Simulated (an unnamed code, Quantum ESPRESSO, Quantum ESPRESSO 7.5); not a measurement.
# Screening and band shifts of Cl-SiSi-Cl chair, 1 layer

Aim: how Cl-SiSi-Cl chair, 1 layer screens a field along its normal, and what the field does to its bands.

Method: plane-wave DFT, PBEsol, GBRV ultrasoft pseudopotentials (geometry and cross-check by the unnamed code with PAW datasets; geometry under PBE), in Quantum ESPRESSO 7.5.

### 1. The starting structure

The cell holds 4 atoms: 2 Cl and 2 Si. Its edges and angles: a = 3.663 Å, b = 3.663 Å, c = 22.000 Å, α = 90.0°, β = 90.0°, γ = 120.0°. Vacuum lies along c.

This sheet is a model structure: its symmetry is held, and its stability is not tested here.

### 2. Relaxation with the unnamed code

A relaxation in the unnamed code fixes the structure of this slab for the runs on it.

input.yaml reads:

```yaml
crystal:
  lattice:
    - [3.663, 0.0, 0.0]
    - [-1.8315, 3.1722510541, 0.0]
    - [0.0, 0.0, 22.0]
  atoms:
    - { symbol: Cl, position: [0.6666666667, 0.3333333333, 0.3863636364] }
    - { symbol: Si, position: [0.6666666667, 0.3333333333, 0.4831818182] }
    - { symbol: Si, position: [0.3333333333, 0.6666666667, 0.5168181818] }
    - { symbol: Cl, position: [0.3333333333, 0.6666666667, 0.6136363636] }
kpoints:
  mp_grid: { grid: [12, 12, 1] }
hamiltonian:
  xc: pbe
scf:
  occupations: { method: fermi_dirac, width: 0.05 }
  convergence: { dr2_threshold: 1.0e-08 }
efield:
  axis: 3
  dipole_correction: true
  ramp_position: 0.97
  ramp_width: 0.04
relax:
  f_tol: 0.01
  cell: { fix: [c, alpha, beta] }
output:
  write_potential: true
  write_density: true
  volumetric_format: npy
```

Command:

```sh
dft run input.yaml --threads 4 --pin off --max-ram 8192MiB --backend cpu --events-out ev --progress --plain --runs-dir out
```

Numbers of over 12 decimals in the logs are rounded to 6 here.

What it wrote:

```text
Warning: relax.cell: scf.convergence.dr2_threshold = 1e-8 eV is looser than the 4e-10 eV advised for a relaxation that steers and ends on the stress (1e-10 eV for each atom of the cell: 4). What an SCF threshold leaves in a stress goes as its square root, and in the free energy as the threshold itself, and one threshold admits the most on a small cell: [figures from the program's tests cut] Set scf.convergence.dr2_threshold to 4e-10 eV or tighter. The threshold is an SCF's pass mark: one that does not reach it within its budget of iterations ends unconverged, or closes short of it on a stop that the run arms, and scf.convergence.dr2_threshold's page says what that costs each kind of run
Engine: dft, x86_64-unknown-linux-gnu
Pseudopotentials: kind: paw
Pseudopotential: Cl, paw, valence charge 7, recommended cutoff 420 eV (normal), Cl.paw
Pseudopotential: Si, paw, valence charge 4, recommended cutoff 420 eV (normal), Si.paw
Functional definition: PBE
  parameter kappa = 0.804
  parameter beta = 0.066725
  exchange = pbe_x(kappa = kappa, mu = beta*pi^2/3)
  correlation = pbe_c(beta = beta)
Crystal: 4 atoms, lattice volume = 255.639 Å³
Basis set: ecut = 420 eV, 4957 PW (Γ), exchange–correlation on 50×50×300 points (8 copies of the dense FFT grid, shifted against one another)
Bands: 15, of which v1, the nominal top of the filled ones, is band 11 counted from 1 (10 counted from 0)
Symmetry: 6 space group operations
k-points: 19 of 144 (time reversal used)
Non-local potential: Cl, projectors of the file, l = 0: 2, l = 1: 2, l = 2: 2
Non-local potential: Si, projectors of the file, l = 0: 2, l = 1: 2, l = 2: 2
PAW form: soft (Blöchl's): semilocal exchange-correlation on the pseudo side does not see the compensation charge
PAW one-centre angular grid: Cl, 110 points (default); XC on 64 Gauss nodes
PAW one-centre angular grid: Si, 110 points (default); XC on 64 Gauss nodes
Initial density: superposition of atomic densities (neutral atoms: chi_scale 0, normalization atom), corrected by the library's trained network
Initial wavefunctions: pseudopotential atomic-orbital guess
Functional: x = pbe(κ = 0.804, μ = 0.219515), c = pbe(β = 0.066725)
SCF iter   1: F=—  HF=-3432.861691 eV  |F-HF|=—  |Δ(HF+E_count)|=         —  Δρ=1.41e-3  dr2=7.03e-3  ethr=1.77e-3  p=-0.000 e·Å  D=-4.43e-5 V/Å  ΔV_dip=0.00 eV  dr2_dipole=7.21e-10  V_vac-E_F(+/−)=5.39/5.39 eV  ⟨swp⟩=9.8  Hψ=2375  notcnv=0
efield: sawtooth ramp at fractional position 0.9700 (set: `efield.ramp_position`, or a place that a band, a saddle search or an elastic batch's reference lends), width 0.0400; the density the first Hamiltonian is built on has a dipole p = -0.000 e·Å; the dipole correction subtracts the counter field D = -4.43e-5 V/Å, which shifts the + side's vacuum level by +0.00 eV against the − side's; the planar-averaged density in the ramp window peaks in size at 4.0e-6 e/Å³
preconditioner: auto → none  [insulator: Δε(μ)=0.991 eV  Ē_g=10.052 eV  σ=0.050 eV  W_gap=1.00  n_scr=12 (ndim 8)  ℏωp=10.9 eV  f_vac=0.618  D(μ)=0.00/eV (n_scr^D=0)  ε∞_Penn≈2.2]
SCF iter   2: F=—  HF=-3432.860409 eV  |F-HF|=—  |Δ(HF+E_count)|=   1.28e-3  Δρ=6.06e-4  dr2=1.13e-3  ethr=3.19e-5  p=-0.000 e·Å  D=-6.03e-5 V/Å  ΔV_dip=0.00 eV  dr2_dipole=6.84e-8  V_vac-E_F(+/−)=5.27/5.26 eV  ⟨swp⟩=2.4  Hψ=670  notcnv=0
SCF iter   3: F=—  HF=-3432.860624 eV  |F-HF|=—  |Δ(HF+E_count)|=   2.16e-4  Δρ=3.22e-4  dr2=6.85e-4  ethr=5.13e-6  p=0.000 e·Å  D=9.84e-5 V/Å  ΔV_dip=-0.00 eV  dr2_dipole=3.80e-7  V_vac-E_F(+/−)=5.30/5.30 eV  ⟨swp⟩=2.1  Hψ=445  notcnv=0
SCF iter   4: F=—  HF=-3432.860596 eV  |F-HF|=—  |Δ(HF+E_count)|=   2.80e-5  Δρ=1.26e-4  dr2=5.72e-5  ethr=3.12e-6  p=-0.000 e·Å  D=-1.42e-4 V/Å  ΔV_dip=0.00 eV  dr2_dipole=6.32e-7  V_vac-E_F(+/−)=5.26/5.26 eV  ⟨swp⟩=2.1  Hψ=413  notcnv=0
SCF iter   5: F=—  HF=-3432.860592 eV  |F-HF|=—  |Δ(HF+E_count)|=   4.18e-6  Δρ=4.54e-5  dr2=1.27e-5  ethr=2.60e-7  p=0.000 e·Å  D=3.22e-4 V/Å  ΔV_dip=-0.01 eV  dr2_dipole=3.44e-6  V_vac-E_F(+/−)=5.26/5.27 eV  ⟨swp⟩=2.1  Hψ=441  notcnv=0
SCF iter   6: F=—  HF=-3432.860597 eV  |F-HF|=—  |Δ(HF+E_count)|=   4.43e-6  Δρ=3.41e-5  dr2=1.63e-5  ethr=5.76e-8  p=-0.001 e·Å  D=-4.01e-4 V/Å  ΔV_dip=0.01 eV  dr2_dipole=5.33e-6  V_vac-E_F(+/−)=5.27/5.26 eV  ⟨swp⟩=2.5  Hψ=454  notcnv=0
SCF iter   7: F=—  HF=-3432.860596 eV  |F-HF|=—  |Δ(HF+E_count)|=   6.15e-7  Δρ=1.41e-5  dr2=2.29e-6  ethr=5.76e-8  p=-0.000 e·Å  D=-1.45e-4 V/Å  ΔV_dip=0.00 eV  dr2_dipole=7.14e-7  V_vac-E_F(+/−)=5.27/5.26 eV  ⟨swp⟩=1.4  Hψ=295  notcnv=0
SCF iter   8: F=—  HF=-3432.860611 eV  |F-HF|=—  |Δ(HF+E_count)|=   1.51e-5  Δρ=2.96e-6  dr2=7.98e-8  ethr=1.04e-8  p=-0.000 e·Å  D=-1.87e-5 V/Å  ΔV_dip=0.00 eV  dr2_dipole=1.85e-8  V_vac-E_F(+/−)=5.27/5.26 eV  ⟨swp⟩=1.8  Hψ=342  notcnv=0
SCF iter   9: F=-3432.860611 eV  HF=-3432.860611 eV  |F-HF|=5.47e-10  |Δ(HF+E_count)|=   1.65e-8  Δρ=6.99e-7  dr2=2.39e-9  ethr=4.55e-11  p=-0.000 e·Å  D=-2.08e-6 V/Å  ΔV_dip=0.00 eV  dr2_dipole=1.21e-10  V_vac-E_F(+/−)=5.26/5.26 eV  ⟨swp⟩=7.5  Hψ=2082  notcnv=0
SCF 1 converged in 9 iterations: F = -3432.860611 eV  dr2 = 2.39e-9
  greatest PAW one-centre occupation: 0.910 electrons in one spin orbital (limit 2), on the Cl atom at site 3 (counted from 0), in its partial waves of l = 0
relax step   1: F+E_penalty+E_count = -3432.86061122 eV  Δ(F+E_penalty+E_count) = +0.000e0 eV  max|allowed force component| = 1.640e0 eV/Å  Δτ_max = 0.0000 Å  P = +1.900 GPa  Ω = 255.639 Å³  fix = [c, alpha, beta]  reactions: c -1.901 GPa  (9 SCF iters, accepted)
Crystal: 4 atoms, lattice volume = 281.156 Å³
Basis set: ecut = 420 eV, 5461 PW (Γ), exchange–correlation on 50×50×300 points (8 copies of the dense FFT grid, shifted against one another)
Initial density: handed on by an earlier stage of this run
Initial wavefunctions: those handed on with the density
iter 1 solved again at ethr=2.46e-4 eV; its pass at ethr=3.10e-3 eV (dr2=5.41e-2 eV) is discarded
SCF iter   1: F=—  HF=-3433.260685 eV  |F-HF|=—  |Δ(HF+E_count)|=         —  Δρ=4.29e-3  dr2=5.57e-2  ethr=2.46e-4  p=-0.000 e·Å  D=-2.07e-6 V/Å  ΔV_dip=0.00 eV  dr2_dipole=1.52e-10  V_vac-E_F(+/−)=5.00/5.00 eV  ⟨swp⟩=1.7  Hψ=2557  notcnv=0
[...]
relax step   5: F+E_penalty+E_count = -3433.31413241 eV  Δ(F+E_penalty+E_count) = -1.592e-4 eV  max|allowed force component| = 1.461e-2 eV/Å  Δτ_max = 0.0025 Å  P = +0.014 GPa  Ω = 296.083 Å³  energy of the carried Pulay correction = -9.829e-4 eV  fix = [c, alpha, beta]  reactions: c +0.026 GPa  (7 SCF iters, accepted)
[...]
relax step   6: F+E_penalty+E_count = -3433.31414682 eV  Δ(F+E_penalty+E_count) = -1.442e-5 eV  max|allowed force component| = 5.246e-5 eV/Å  Δτ_max = 0.0006 Å  P = -0.002 GPa  Ω = 296.245 Å³  energy of the carried Pulay correction = -9.865e-4 eV  fix = [c, alpha, beta]  reactions: c -0.007 GPa  (5 SCF iters, accepted)
Basis set: ecut = 420 eV, 5869 PW (Γ), exchange–correlation on 54×54×300 points (8 copies of the dense FFT grid, shifted against one another)
Initial wavefunctions: pseudopotential atomic-orbital guess (no wavefunctions were taken with the density)
iter 1 solved again at ethr=1.94e-6 eV; its pass at ethr=3.10e-3 eV (dr2=4.28e-4 eV) is discarded
SCF iter   1: F=—  HF=-3433.317476 eV  |F-HF|=—  |Δ(HF+E_count)|=         —  Δρ=9.17e-5  dr2=2.55e-6  ethr=1.94e-6  p=-0.000 e·Å  D=-1.62e-6 V/Å  ΔV_dip=0.00 eV  dr2_dipole=8.61e-11  V_vac-E_F(+/−)=5.20/5.20 eV  ⟨swp⟩=2.8  Hψ=2984  notcnv=0
efield: sawtooth ramp at fractional position 0.9700 (set: `efield.ramp_position`, or a place that a band, a saddle search or an elastic batch's reference lends), width 0.0400; the density the first Hamiltonian is built on has a dipole p = -0.000 e·Å; the dipole correction subtracts the counter field D = -1.62e-6 V/Å, which shifts the + side's vacuum level by +0.00 eV against the − side's; the planar-averaged density in the ramp window peaks in size at 4.8e-7 e/Å³
eigensolver tolerance schedule: the retry pair's looser diagonalisation over-reported the residual by 166.58 of it (diagonalisation noise at 0.12 of the residual, at the tolerance the schedule requests for it); recorded, not acted on — ethr = c·dr2/N_el stays at c = 1.0e-1
preconditioner: auto → none  [insulator: Δε(μ)=1.275 eV  Ē_g=10.037 eV  σ=0.050 eV  W_gap=1.00  n_scr=12 (ndim 8)  ℏωp=10.1 eV  f_vac=0.629  D(μ)=0.00/eV (n_scr^D=0)  ε∞_Penn≈2.0]
SCF iter   2: F=—  HF=-3433.317533 eV  |F-HF|=—  |Δ(HF+E_count)|=   5.68e-5  Δρ=4.66e-5  dr2=6.84e-7  ethr=1.16e-8  p=0.000 e·Å  D=3.50e-6 V/Å  ΔV_dip=-0.00 eV  dr2_dipole=3.45e-10  V_vac-E_F(+/−)=5.20/5.20 eV  ⟨swp⟩=2.3  Hψ=516  notcnv=0
SCF iter   3: F=—  HF=-3433.317600 eV  |F-HF|=—  |Δ(HF+E_count)|=   6.72e-5  Δρ=9.82e-6  dr2=9.36e-7  ethr=3.11e-9  p=-0.000 e·Å  D=-2.38e-5 V/Å  ΔV_dip=0.00 eV  dr2_dipole=1.64e-8  V_vac-E_F(+/−)=5.20/5.20 eV  ⟨swp⟩=2.2  Hψ=511  notcnv=0
SCF iter   4: F=—  HF=-3433.317601 eV  |F-HF|=—  |Δ(HF+E_count)|=   9.35e-7  Δρ=1.54e-6  dr2=1.26e-8  ethr=3.11e-9  p=0.000 e·Å  D=1.11e-5 V/Å  ΔV_dip=-0.00 eV  dr2_dipole=3.51e-9  V_vac-E_F(+/−)=5.20/5.20 eV  ⟨swp⟩=2.2  Hψ=416  notcnv=0
SCF iter   5: F=-3433.317601 eV  HF=-3433.317601 eV  |F-HF|=3.42e-9  |Δ(HF+E_count)|=   4.97e-9  Δρ=1.09e-6  dr2=7.09e-9  ethr=4.55e-11  p=-0.000 e·Å  D=-8.17e-6 V/Å  ΔV_dip=0.00 eV  dr2_dipole=1.96e-9  V_vac-E_F(+/−)=5.20/5.20 eV  ⟨swp⟩=11.4  Hψ=2211  notcnv=0
SCF 7 converged in 5 iterations: F = -3433.317601 eV  dr2 = 7.09e-9
relax step   7: F+E_penalty+E_count = -3433.31760085 eV  Δ(F+E_penalty+E_count) = -3.454e-3 eV  max|allowed force component| = 1.161e-3 eV/Å  Δτ_max = 0.0000 Å  P = +0.015 GPa  Ω = 296.245 Å³  fix = [c, alpha, beta]  reactions: c -0.001 GPa  stress off target by 2.31e-2 GPa on what of the cell is left free  SCF on the basis re-selected at this cell (its energy is not comparable with the rows above)  (5 SCF iters)
basis re-selected at this cell: Δ(F+E_penalty+E_count) = -3.454e-3 eV, ΔP = +0.017 GPa vs the last step (what re-selecting the basis moved, of the pressure what is left beyond the Pulay correction that the steps carried, after the strain that the cell walked since its last selection, with what the two solves' SCF thresholds leave and, on support functions, any second-order correction that the steps lacked; it is no measure of the basis error at this ecutwfc). The dense FFT grid was sized anew with the basis: this SCF ran on 27×27×150 points, the steps before it on 25×25×150, so part of this shift can come from that change (see relax.cell in the input reference). [rest of the remark cut]
WARN: The input density's exchange-correlation potential varies sharply where the density is thin. Do not read a vacuum level from v_tot or v_xc, or from such a field of the output density. On a cell that repeats whose density bears no net charge and no dipole along the vacuum's axis use v_es (v_loc + v_h of the components); under efield.dipole_correction with no amplitude use v_es + v_field, which holds any external [...]
SCF converged after 5 iterations
Free energy (F): -3433.317601 eV
Harris-Foulkes:  -3433.317601 eV  (|F-HF|=3.42e-9)
Internal energy: -3433.317601 eV  (E = F + TS)
E sigma→0 (E₀):  -3433.317601 eV
Entropy (-TS):   -0.000000 eV (-0.000 meV/atom)
Fermi energy:    -2.154070 eV
Dipole field:    D = 0.000041 V/Å  (p = 0.000067 e·Å, saw-weighted, corrected)
Work function:   Φ+ = 5.2019 eV   Φ− = 5.2028 eV
Levels:          The Fermi level and band energies are counted from a zero that moves with the ramp; work functions are not
--- Per-component energies (eV) ---
  E_band       = -195.763669
  E_kinetic    = 402.123162
  E_local      = -6175.194255  (includes V_loc(G=0)·N_el)
  E_nonlocal   = 108.056596
  E_hartree    = 2901.808522
  E_xc         = -323.577624
  E_vxc        = -336.037438  (∫ρ·V_xc dr)
  E_paw        = -2343.766544  (= ΣΔE_a)
  E_vpaw       = 1.670297  (= ΣTr[D̂ρ^β])
  E_aug_tail   = 0.000190  (compensation charges beyond the density's cutoff)
  E_efield     = 0.000000  (sawtooth field / dipole correction)
  E_vefield    = -0.000197  (∫n·V_field dr)
  E_ewald      = 1997.232352
  E_smearing   = -0.000000  (= −TS)
  E_closure    = -0.000000  (closes the sum)
  Σ components = -3433.317601   (vs F -3433.317601, Δ=0.00e0)
--- Forces (eV/Å), atoms counted from 1 ---
  atom   1  Cl     0.00000000     0.00000000     0.00030499
  atom   2  Si     0.00000000     0.00000000     0.00115194
  atom   3  Si     0.00000000    -0.00000000    -0.00105407
  atom   4  Cl     0.00000000     0.00000000    -0.00043961
  max |Σ_I F_I| component: 3.67e-5 eV/Å
--- Stress (GPa, compression-positive) ---
        0.023130       0.000000       0.000000
        0.000000       0.023130      -0.000000
        0.000000      -0.000000      -0.001443
  P = ⅓ Tr σ = 0.0149 GPa (0.149 kbar)
--- Band table (eV; the first three rows and the last of 19) ---
  k-point 0: bands = [... 7 lower, -5.2114, -5.2114, -2.8168, -2.8168, -1.5422, 0.3470, 0.6849, 0.6849]
  k-point 1: bands = [... 7 lower, -5.2810, -5.2261, -3.2992, -2.9186, -1.2225, 0.4281, 0.8320, 0.9479]
  k-point 2: bands = [... 7 lower, -5.4587, -5.2691, -4.0571, -3.1448, -0.8679, 0.1964, 1.6340, 1.7273]
  k-point 18: bands = [... 7 lower, -6.0760, -5.4914, -5.4913, -4.7270, 1.1927, 1.1927, 2.1981, 3.3746]
--- Relaxed structure (6 steps of the walk, 6 accepted, 1 SCFs on fresh bases) ---
  F+E_penalty+E_count = -3433.31760085 eV   max|allowed force component| = 1.161e-3 eV/Å   (the final SCF, on the basis selected at the relaxed cell)
  cell:  # Å, volume = 296.2446 Å³
    - [3.943198, 0.0, 0]
    - [-1.971599, 3.414909, 0]
    - [0, 0, 22.0]
  atoms:
    - { symbol: Cl, position: [0.666667, 0.333333, 0.389013] }
    - { symbol: Si, position: [0.666667, 0.333333, 0.483569] }
    - { symbol: Si, position: [0.333333, 0.666667, 0.516431] }
    - { symbol: Cl, position: [0.333333, 0.666667, 0.610987] }
```

Run time: 11 s. Hardware: 4 threads of Intel Xeon Platinum 8488C (Sapphire Rapids), shared host; peak memory 0.58 GiB.

Relaxation path:

| step | energy less that of the first step (eV) | largest force component (eV/Å) | pressure (GPa) | volume (Å³) |
| --- | --- | --- | --- | --- |
| 1 | 0.0000 | 1.6404 | 1.90 | 255.64 |
| 2 | -0.3824 | 0.7127 | 0.90 | 281.16 |
| 3 | -0.4461 | 0.1348 | -0.01 | 291.64 |
| 4 | -0.4534 | 0.0527 | 0.05 | 295.93 |
| 5 | -0.4535 | 0.0146 | 0.01 | 296.08 |
| 6 | -0.4535 | 0.0001 | 0.00 | 296.24 |
| 7* | -0.4570 | 0.0012 | 0.01 | 296.24 |

Relaxation steps marked * repeat the geometry before them on a plane-wave basis chosen anew for their cell, so energy and pressure can jump there.

Forces are held to the 6 operations that the run works with; a distortion that breaks them can't arise in this run.

| cell as run | before | after | change |
| --- | --- | --- | --- |
| a (Å) | 3.663 | 3.943 | +7.6 % |
| b (Å) | 3.663 | 3.943 | +7.6 % |

The atoms that moved most (Å, along periodic axes as changes of fractional coordinates times the final cell, across vacuum about the mean position):

| atom | dx | dy | dz | length |
| --- | --- | --- | --- | --- |
| Cl4 | 0.000 | 0.000 | -0.058 | 0.058 |
| Cl1 | 0.000 | 0.000 | 0.058 | 0.058 |
| Si2 | 0.000 | 0.000 | 0.009 | 0.009 |
| Si3 | 0.000 | 0.000 | -0.009 | 0.009 |

Final coordinates:

```xyz
4
Lattice="3.9432 0.0000 0.0000 -1.9716 3.4149 0.0000 0.0000 0.0000 22.0000" Properties=species:S:1:pos:R:3
Cl    1.9716    1.1383    8.5583
Si    1.9716    1.1383   10.6385
Si    0.0000    2.2766   11.3615
Cl    0.0000    2.2766   13.4417
```

This step gave:

| Quantity | Value |
| --- | --- |
| free energy | -3433.3176 eV |
| Fermi energy | -2.154 eV |
| gap by band count | 1.275 eV |
| symmetry operations | 6 |
| dipole along the normal | 6.67e-5 e·Å |
| vacuum level at the upper face over a Fermi level inside the gap | 5.202 eV |
| vacuum level at the lower face over a Fermi level inside the gap | 5.203 eV |

(Part 1 of 6 ends here.)

[Logs are printed without paths, hosts, clocks, repeated set-up lines and the standing remarks that a program may print on its own settings, such as how far it seeks lower states.]

[Hosts, paths, dates, database ids (printed as entryN), source tags and the programs' standing remarks are cut or masked in the printed files.]

[Maps of the electrostatic potential energy from the unnamed code leave out the sawtooth potential of an applied field or a dipole correction, so their vacuum need not be flat; planar profiles and work functions include it.]
